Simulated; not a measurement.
# GeCl2 (model cell, started as fluorite): following an unstable mode, part 2 of 3

Wanted: the energy along a soft mode of GeCl2 (model cell, started as fluorite) and the structure at the end.

DFT PBEsol, scalar-relativistic, plane waves, PAW.

So far, highest frequency on the path or at a solved wavevector (cm⁻¹): step 2 (the dispersion) 234. Also lowest frequency on the path (cm⁻¹): step 2 -82.6.

The structure was built from a prototype and need not be the compound's stable phase.

### Step 5. Energy along the mode, all amplitudes (two of the runs are shown above)

An imaginary frequency means negative curvature, so the energy should fall and then rise again as anharmonic terms take over.

Numbers from this step:

| Quantity | Value |
| --- | --- |
| depth at the lowest point sampled | 15.46 meV/atom |
| largest atomic shift at that point | 0.32 Å |

Table of energy from the parent by largest atomic shift:

| largest atomic shift (Å) | energy from the parent (meV/atom) |
| --- | --- |
| 0.000 | 0 |
| 0.040 | -0.451 |
| 0.080 | -1.76 |
| 0.140 | -5.04 |
| 0.220 | -10.6 |
| 0.320 | -15.5 |
| 0.450 | -6.36 |
| 0.600 | 51.1 |

Displacement at unit largest shift by atom:

| atom | x (Å) | y (Å) | z (Å) | size |
| --- | --- | --- | --- | --- |
| Ge1 | 0.000 | 0.707 | 0.707 | 1.000 |
| Ge2 | 0.000 | -0.707 | -0.707 | 1.000 |
| Cl3 | 0.000 | -0.141 | -0.141 | 0.199 |
| Cl4 | 0.000 | 0.141 | 0.141 | 0.199 |
| Cl5 | 0.000 | -0.141 | -0.141 | 0.199 |
| Cl6 | 0.000 | 0.141 | 0.141 | 0.199 |

The lowest of the steps tried is at 0.32 Å, 15.5 meV/atom below the parent; the bottom of the well need not coincide with a step.

### Step 6. Relaxing from the distorted cell

Starting from the lowest point found, all atoms and the cell are let go, so that strain and other modes of the same symmetry can join in.

File input.yaml:

```yaml
crystal:
  lattice:
    - [0.0, -3.2449479433, -3.2449479433]
    - [0.0, 3.2449479433, -3.2449479433]
    - [6.4898958866, 0.0, 0.0]
  atoms:
    - { symbol: Ge, position: [0.4302687828, 0.5, 0.5] }
    - { symbol: Ge, position: [0.0697312172, 0.0, 0.0] }
    - { symbol: Cl, position: [0.0138791402, 0.5, 0.75] }
    - { symbol: Cl, position: [0.4861208598, 0.0, 0.25] }
    - { symbol: Cl, position: [0.0138791402, 0.5, 0.25] }
    - { symbol: Cl, position: [0.4861208598, 0.0, 0.75] }
kpoints:
  mp_grid: { grid: [6, 6, 4] }
hamiltonian:
  xc: pbesol
scf:
  occupations: { method: fixed }
output:
  forces: true
  stress: true
  eigenvalues: true
relax:
  adjacent_minimum: "off"
  f_tol: 0.002
  max_steps: 120
  cell: { stress_tol: 0.03 }
```

The run is started by

```
dft run input.yaml --threads 4 --pin off --max-ram 7168MiB --backend cpu --events-out ev --progress --plain --runs-dir out
```

Numbers of over 12 decimals in the logs are rounded to 6 here.

Log:

```text
[...]
Crystal: 6 atoms, lattice volume = 136.673 Å³
Basis set: ecut = 420 eV, 2701 PW (Γ), exchange–correlation on 64×64×90 points (8 copies of the dense FFT grid, shifted against one another)
Bands: 34, of which v1, the nominal top of the filled ones, is band 28 counted from 1 (27 counted from 0)
Symmetry: 8 space group operations
[...]
k-points: 48 of 144
[...]
SCF iter   1: F=—  HF=-12754.195526 eV  |F-HF|=—  |Δ(HF+E_count)|=         —  Δρ=4.59e-3  dr2=4.37e-2  ethr=1.77e-3  ⟨swp⟩=4.7  Hψ=5587  notcnv=0  defer=161
[...]
SCF iter   7: F=-12754.181587 eV  HF=-12754.181587 eV  |F-HF|=1.45e-7  |Δ(HF+E_count)|=   2.74e-6  Δρ=5.19e-6  dr2=4.82e-8  ethr=1.79e-10  ⟨swp⟩=8.5  Hψ=9029  notcnv=0
SCF 1 converged in 7 iterations: F = -12754.181587 eV  dr2 = 4.82e-8
[...]
relax step   1: F+E_penalty+E_count = -12754.18158709 eV  Δ(F+E_penalty+E_count) = +0.000e0 eV  max|allowed force component| = 1.177e-1 eV/Å  Δτ_max = 0.0000 Å  P = +1.958 GPa  Ω = 136.673 Å³  (7 SCF iters, dr2 threshold 1.00e-7 eV, accepted)
Crystal: 6 atoms, lattice volume = 146.658 Å³
Basis set: ecut = 420 eV, 2851 PW (Γ), exchange–correlation on 64×64×90 points (8 copies of the dense FFT grid, shifted against one another)
[...]
iter 1 solved again at ethr=4.70e-4 eV; its pass at ethr=3.10e-3 eV (dr2=2.63e-1 eV) is discarded
[...]
SCF iter   7: F=-12754.226935 eV  HF=-12754.226934 eV  |F-HF|=1.00e-6  |Δ(HF+E_count)|=   8.00e-6  Δρ=1.15e-5  dr2=4.26e-7  ethr=1.07e-9  ⟨swp⟩=8.1  Hψ=8155  notcnv=0
SCF 2 converged in 7 iterations: F = -12754.226935 eV  dr2 = 4.26e-7
relax step   2: F+E_penalty+E_count = -12754.22693535 eV  Δ(F+E_penalty+E_count) = -4.535e-2 eV  max|allowed force component| = 3.091e-1 eV/Å  Δτ_max = 0.1916 Å  P = -0.964 GPa  Ω = 146.658 Å³  energy of the carried Pulay correction = -5.877e-4 eV  (7 SCF iters, dr2 threshold 6.00e-7 eV, accepted)
Crystal: 6 atoms, lattice volume = 150.226 Å³
Basis set: ecut = 420 eV, 2939 PW (Γ), exchange–correlation on 64×64×90 points (8 copies of the dense FFT grid, shifted against one another)
[...]
SCF iter   6: F=-12754.298788 eV  HF=-12754.298786 eV  |F-HF|=1.17e-6  |Δ(HF+E_count)|=   6.68e-6  Δρ=1.15e-5  dr2=3.94e-7  ethr=1.07e-9  ⟨swp⟩=9.0  Hψ=7737  notcnv=0
SCF 3 converged in 6 iterations: F = -12754.298788 eV  dr2 = 3.94e-7
relax step   3: F+E_penalty+E_count = -12754.29878765 eV  Δ(F+E_penalty+E_count) = -7.185e-2 eV  max|allowed force component| = 2.365e-1 eV/Å  Δτ_max = 0.0915 Å  P = -1.010 GPa  Ω = 150.226 Å³  energy of the carried Pulay correction = -7.878e-4 eV  (6 SCF iters, dr2 threshold 6.00e-7 eV, accepted)
[... from here on, the SCF cycles and remarks between the steps are left out ...]
relax step   4: F+E_penalty+E_count = -12754.34776895 eV  Δ(F+E_penalty+E_count) = -4.898e-2 eV  max|allowed force component| = 9.780e-2 eV/Å  Δτ_max = 0.0887 Å  P = +0.069 GPa  Ω = 150.501 Å³  energy of the carried Pulay correction = -8.030e-4 eV  (7 SCF iters, dr2 threshold 6.00e-7 eV, accepted)
relax step   5: F+E_penalty+E_count = -12754.36194332 eV  Δ(F+E_penalty+E_count) = -1.417e-2 eV  max|allowed force component| = 1.200e-1 eV/Å  Δτ_max = 0.1380 Å  P = +0.653 GPa  Ω = 155.636 Å³  energy of the carried Pulay correction = -1.082e-3 eV  (7 SCF iters, dr2 threshold 5.98e-7 eV, accepted)
relax step   6: F+E_penalty+E_count = -12754.36956770 eV  Δ(F+E_penalty+E_count) = -7.624e-3 eV  max|allowed force component| = 6.817e-3 eV/Å  Δτ_max = 0.0319 Å  P = -0.046 GPa  Ω = 155.976 Å³  energy of the carried Pulay correction = -1.100e-3 eV  (6 SCF iters, dr2 threshold 6.00e-7 eV, accepted)
relax step   7: F+E_penalty+E_count = -12754.36971331 eV  Δ(F+E_penalty+E_count) = -1.456e-4 eV  max|allowed force component| = 1.115e-3 eV/Å  Δτ_max = 0.0020 Å  P = -0.001 GPa  Ω = 155.639 Å³  energy of the carried Pulay correction = -1.082e-3 eV  (5 SCF iters, dr2 threshold 2.38e-8 eV, accepted)
relax step   8: F+E_penalty+E_count = -12754.38073790 eV  Δ(F+E_penalty+E_count) = -1.102e-2 eV  max|allowed force component| = 2.051e-3 eV/Å  Δτ_max = 0.0000 Å  P = +0.133 GPa  Ω = 155.639 Å³  stress off target by 3.31e-1 GPa  SCF on the basis re-selected at this cell (its energy is not comparable with the rows above)  (9 SCF iters)
relax step   9: F+E_penalty+E_count = -12754.38492319 eV  Δ(F+E_penalty+E_count) = -4.185e-3 eV  max|allowed force component| = 1.404e-2 eV/Å  Δτ_max = 0.0092 Å  P = +0.192 GPa  Ω = 156.129 Å³  energy of the carried Pulay correction = -3.762e-5 eV  (6 SCF iters, dr2 threshold 2.73e-7 eV, accepted)
relax step  10: F+E_penalty+E_count = -12754.38939372 eV  Δ(F+E_penalty+E_count) = -4.471e-3 eV  max|allowed force component| = 1.049e-2 eV/Å  Δτ_max = 0.0483 Å  P = +0.114 GPa  Ω = 158.882 Å³  energy of the carried Pulay correction = -2.259e-4 eV  (7 SCF iters, dr2 threshold 1.77e-7 eV, accepted)
relax step  11: F+E_penalty+E_count = -12754.39024472 eV  Δ(F+E_penalty+E_count) = -8.510e-4 eV  max|allowed force component| = 4.668e-3 eV/Å  Δτ_max = 0.0086 Å  P = +0.110 GPa  Ω = 159.940 Å³  energy of the carried Pulay correction = -3.070e-4 eV  (6 SCF iters, dr2 threshold 3.63e-8 eV, accepted)
relax step  12: F+E_penalty+E_count = -12754.39071113 eV  Δ(F+E_penalty+E_count) = -4.664e-4 eV  max|allowed force component| = 4.801e-3 eV/Å  Δτ_max = 0.0102 Å  P = +0.003 GPa  Ω = 161.861 Å³  energy of the carried Pulay correction = -4.719e-4 eV  (6 SCF iters, dr2 threshold 5.29e-8 eV, accepted)
relax step  13: F+E_penalty+E_count = -12754.39066105 eV  Δ(F+E_penalty+E_count) = +5.008e-5 eV  max|allowed force component| = 6.214e-3 eV/Å  Δτ_max = 0.0044 Å  P = +0.001 GPa  Ω = 162.301 Å³  energy of the carried Pulay correction = -5.127e-4 eV  (7 SCF iters, dr2 threshold 1.44e-9 eV, rejected (line search))
relax step  14: F+E_penalty+E_count = -12754.39072216 eV  Δ(F+E_penalty+E_count) = -1.103e-5 eV  max|allowed force component| = 9.979e-4 eV/Å  Δτ_max = 0.0020 Å  P = -0.005 GPa  Ω = 162.059 Å³  energy of the carried Pulay correction = -4.899e-4 eV  (8 SCF iters, accepted)
Basis set: ecut = 420 eV, 3163 PW (Γ), exchange–correlation on 80×60×90 points (8 copies of the dense FFT grid, shifted against one another)
[...]
SCF iter   9: F=-12754.391629 eV  HF=-12754.391629 eV  |F-HF|=0.00e0  |Δ(HF+E_count)|=  2.33e-10  Δρ=2.80e-8  dr2=2.92e-12  ethr=1.00e-12  ⟨swp⟩=11.7  Hψ=8946  notcnv=0
SCF 15 converged in 9 iterations: F = -12754.391629 eV  dr2 = 2.92e-12
relax step  15: F+E_penalty+E_count = -12754.39162864 eV  Δ(F+E_penalty+E_count) = -9.065e-4 eV  max|allowed force component| = 1.241e-3 eV/Å  Δτ_max = 0.0000 Å  P = +0.001 GPa  Ω = 162.059 Å³  stress off target by 1.71e-2 GPa  SCF on the basis re-selected at this cell (its energy is not comparable with the rows above)  (9 SCF iters)
[...]
SCF converged after 9 iterations
Free energy (F): -12754.391629 eV
[...]
Internal energy: -12754.391629 eV  (E = F + TS)
E sigma→0 (E₀):  -12754.391629 eV
Fermi energy:    2.541812 eV
[...]
--- Forces (eV/Å), atoms counted from 1 ---
  atom   1  Ge     0.00000000     0.00124097     0.00124097
  atom   2  Ge     0.00000000    -0.00124097    -0.00124097
  atom   3  Cl    -0.00063805    -0.00115523    -0.00115523
  atom   4  Cl    -0.00063805     0.00115523     0.00115523
  atom   5  Cl     0.00063805    -0.00115523    -0.00115523
  atom   6  Cl     0.00063805     0.00115523     0.00115523
  max |Σ_I F_I| component: 8.67e-18 eV/Å
--- Stress (GPa, compression-positive) ---
       -0.007759       0.000000       0.000000
        0.000000       0.004930       0.012125
        0.000000       0.012125       0.004930
  P = ⅓ Tr σ = 0.0007 GPa (0.007 kbar)
--- Band table (eV; the first three rows and the last of 48) ---
  k-point 0: bands = [... 24 lower, 1.4439, 1.8143, 1.8276, 1.8557, 5.2328, 5.5952, 6.5200, 6.7007, ... 2 higher]
  k-point 1: bands = [... 24 lower, 1.3655, 1.4142, 1.7934, 2.0825, 5.6041, 6.0092, 6.3011, 6.4816, ... 2 higher]
  k-point 2: bands = [... 24 lower, 1.3095, 1.3095, 2.0628, 2.0628, 6.1625, 6.1625, 6.3899, 6.3899, ... 2 higher]
  k-point 47: bands = [... 24 lower, 1.4205, 1.4205, 2.3084, 2.3084, 6.3025, 6.3025, 7.4229, 7.4229, ... 2 higher]
--- Relaxed structure (13 steps of the walk, 12 accepted, 2 SCFs on fresh bases) ---
  F+E_penalty+E_count = -12754.39162864 eV   max|allowed force component| = 1.241e-3 eV/Å   (the final SCF, on the basis selected at the relaxed cell)
  cell:  # Å, volume = 162.0590 Å³
    - [0, -3.967475, -3.967475]
    - [0, 3.078808, -3.078808]
    - [6.633556, 0, 0]
  atoms:
    - { symbol: Ge, position: [0.340347, 0.500000, 0.5] }
    - { symbol: Ge, position: [0.159653, -2.7755575615628914e-17, 1.2251068538675322e-19] }
    - { symbol: Cl, position: [0.018583, 0.5, 0.745394] }
    - { symbol: Cl, position: [0.481417, 0.0, 0.245394] }
    - { symbol: Cl, position: [0.018583, 0.5, 0.254606] }
    - { symbol: Cl, position: [0.481417, 0.0, 0.754606] }
```

Wall time 49 s (4 threads of Arm Neoverse V2, shared host); peak memory 0.59 GiB; 3.2 min of CPU time.

Step by step:

| step | energy less that of the first step (eV) | largest force component (eV/Å) | pressure (GPa) | volume (Å³) |
| --- | --- | --- | --- | --- |
| 1 | 0.0000 | 0.1177 | 1.96 | 136.67 |
| 2 | -0.0453 | 0.3091 | -0.96 | 146.66 |
| 3 | -0.1172 | 0.2365 | -1.01 | 150.23 |
| 4 | -0.1662 | 0.0978 | 0.07 | 150.50 |
| 5 | -0.1804 | 0.1200 | 0.65 | 155.64 |
| 6 | -0.1880 | 0.0068 | -0.05 | 155.98 |
| 7 | -0.1881 | 0.0011 | 0.00 | 155.64 |
| 8* | -0.1992 | 0.0021 | 0.13 | 155.64 |
| 9 | -0.2033 | 0.0140 | 0.19 | 156.13 |
| 10 | -0.2078 | 0.0105 | 0.11 | 158.88 |
| 11 | -0.2087 | 0.0047 | 0.11 | 159.94 |
| 12 | -0.2091 | 0.0048 | 0.00 | 161.86 |
| 13 | -0.2091 | 0.0062 | 0.00 | 162.30 |
| 14 | -0.2091 | 0.0010 | 0.00 | 162.06 |
| 15* | -0.2100 | 0.0012 | 0.00 | 162.06 |

Relaxation steps marked * repeat the geometry before them on a plane-wave basis chosen anew for their cell, so energy and pressure can jump there. Relaxation step 13 was tried and not accepted.

Forces are held to the 8 operations that the run works with; a distortion that breaks them can't arise in this run.

| cell as run | before | after | change |
| --- | --- | --- | --- |
| a (Å) | 4.589 | 5.611 | +22.3 % |
| b (Å) | 4.589 | 4.354 | -5.1 % |
| c (Å) | 6.490 | 6.634 | +2.2 % |
| volume (Å³/atom) | 22.78 | 27.01 | +18.6 % |

The atoms that moved most (Å, as changes of fractional coordinates times the final cell):

| atom | dx | dy | dz | length |
| --- | --- | --- | --- | --- |
| Ge2 | 0.000 | -0.357 | -0.357 | 0.505 |
| Ge1 | 0.000 | 0.357 | 0.357 | 0.505 |
| Cl4 | -0.031 | 0.019 | 0.019 | 0.040 |
| Cl5 | 0.031 | -0.019 | -0.019 | 0.040 |
| Cl6 | 0.031 | 0.019 | 0.019 | 0.040 |
| Cl3 | -0.031 | -0.019 | -0.019 | 0.040 |

Numbers from this step:

- pressure: 7.01e-4 GPa
- gap on the k-mesh: 2.611 eV
- volume per atom: 27.01 Å³

The distorted start has space group Pmmn; the relaxation ends in Pmmn.

### Step 7. The new phase in its own primitive cell

The relaxed structure is symmetrised, reduced to its primitive cell and relaxed tightly, as its phonons need.

File input.yaml:

```yaml
crystal:
  lattice:
    - [4.3540923013, 0.0, 0.0]
    - [0.0, 6.6335559376, 0.0]
    - [0.0, 0.0, 5.6108568268]
  atoms:
    - { symbol: Ge, position: [0.5, 0.5, 0.0903473285] }
    - { symbol: Ge, position: [0.0, 0.0, 0.9096526715] }
    - { symbol: Cl, position: [0.5, 0.2546060248, 0.7685834359] }
    - { symbol: Cl, position: [0.0, 0.7546060248, 0.2314165641] }
    - { symbol: Cl, position: [0.5, 0.7453939752, 0.7685834359] }
    - { symbol: Cl, position: [0.0, 0.2453939752, 0.2314165641] }
kpoints:
  mp_grid: { grid: [6, 4, 4] }
hamiltonian:
  xc: pbesol
scf:
  occupations: { method: fixed }
output:
  forces: true
  stress: true
  eigenvalues: true
relax:
  adjacent_minimum: "off"
  f_tol: 0.001
  max_steps: 60
  cell: { stress_tol: 0.01 }
```

Log:

```text
[...]
Crystal: 6 atoms, lattice volume = 162.059 Å³
Basis set: ecut = 420 eV, 3163 PW (Γ), exchange–correlation on 60×90×80 points (8 copies of the dense FFT grid, shifted against one another)
Bands: 34, of which v1, the nominal top of the filled ones, is band 28 counted from 1 (27 counted from 0)
Symmetry: 8 space group operations
[...]
k-points: 36 of 96
[...]
cell:  # Å, volume = 162.9055 Å³
    - [4.336965, 0.0, 0.0]
    - [0.0, 6.638367, 0.0]
    - [0.0, 0.0, 5.658335]
  atoms:
    - { symbol: Ge, position: [0.500000, 0.500000, 0.088792] }
    - { symbol: Ge, position: [0, 0, 0.911208] }
    - { symbol: Cl, position: [0.500000, 0.254683, 0.769523] }
    - { symbol: Cl, position: [0, 0.754683, 0.230477] }
    - { symbol: Cl, position: [0.500000, 0.745317, 0.769523] }
    - { symbol: Cl, position: [0, 0.245317, 0.230477] }
[key lines of the parts left out:]
SCF converged after 9 iterations
Free energy (F): -12754.391748 eV
Fermi energy:    2.490947 eV
P = ⅓ Tr σ = 0.0018 GPa (0.018 kbar)
```

It took 23 s on 4 threads; peak memory 0.56 GiB; 88 s of CPU time.

The steps of the relaxation:

| step | energy less that of the first step (eV) | largest force component (eV/Å) | pressure (GPa) | volume (Å³) |
| --- | --- | --- | --- | --- |
| 1 | 0.0000 | 0.0018 | 0.00 | 162.06 |
| 2 | 0.0000 | 0.0016 | 0.01 | 162.19 |
| 3 | 0.0000 | 0.0022 | 0.01 | 162.50 |
| 4 | 0.0000 | 0.0024 | -0.02 | 162.80 |
| 5 | -0.0001 | 0.0030 | 0.00 | 162.93 |
| 6 | -0.0001 | 0.0030 | 0.00 | 162.93 |
| 7 | -0.0001 | 0.0009 | 0.00 | 162.86 |
| 8 | -0.0001 | 0.0007 | 0.00 | 162.91 |
| 9* | -0.0001 | 0.0007 | 0.00 | 162.91 |

Relaxation steps marked * repeat the geometry before them on a plane-wave basis chosen anew for their cell, so energy and pressure can jump there.

The run keeps the 8 symmetry operations that it works with, so distortions that break them were not tested.

| conventional cell, symmetrised | before | after | change |
| --- | --- | --- | --- |
| a (Å) | 4.354 | 4.337 | -0.4 % |
| b (Å) | 6.634 | 6.638 | +0.1 % |
| c (Å) | 5.611 | 5.658 | +0.8 % |
| volume (Å³/atom) | 27.01 | 27.15 | +0.5 % |

The relaxed structure:

```cif
data_structure
_symmetry_space_group_name_H-M 'P 1'
_symmetry_Int_Tables_number 1
_cell_length_a 4.3370
_cell_length_b 6.6384
_cell_length_c 5.6583
_cell_angle_alpha 90.000
_cell_angle_beta 90.000
_cell_angle_gamma 90.000
_cell_volume 162.91
loop_
_atom_site_label
_atom_site_type_symbol
_atom_site_fract_x
_atom_site_fract_y
_atom_site_fract_z
_atom_site_occupancy
Ge1 Ge 0.50000 0.50000 0.08879 1
Ge2 Ge 0.00000 0.00000 0.91121 1
Cl3 Cl 0.50000 0.25468 0.76952 1
Cl4 Cl 0.00000 0.75468 0.23048 1
Cl5 Cl 0.50000 0.74532 0.76952 1
Cl6 Cl 0.00000 0.24532 0.23048 1
```

This step gave:

```yaml
pressure: 0.001772 GPa
gap_on_the_k_mesh: 2.625 eV
volume_per_atom: 27.15 Å³
direct_gap_on_mesh: 3.192 eV
```

The largest force component left is 0.72 meV/Å and the pressure is 0.002 GPa, within the tolerances set. The cell now holds 27.15 Å³/atom.

[end of part 2 of 3]

[Logs are printed without paths, hosts, clocks, repeated set-up lines and the standing remarks that a program may print on its own settings, such as how far it seeks lower states.]

[Hosts, paths, dates, database ids (printed as entryN), source tags and the programs' standing remarks are cut or masked in the printed files.]
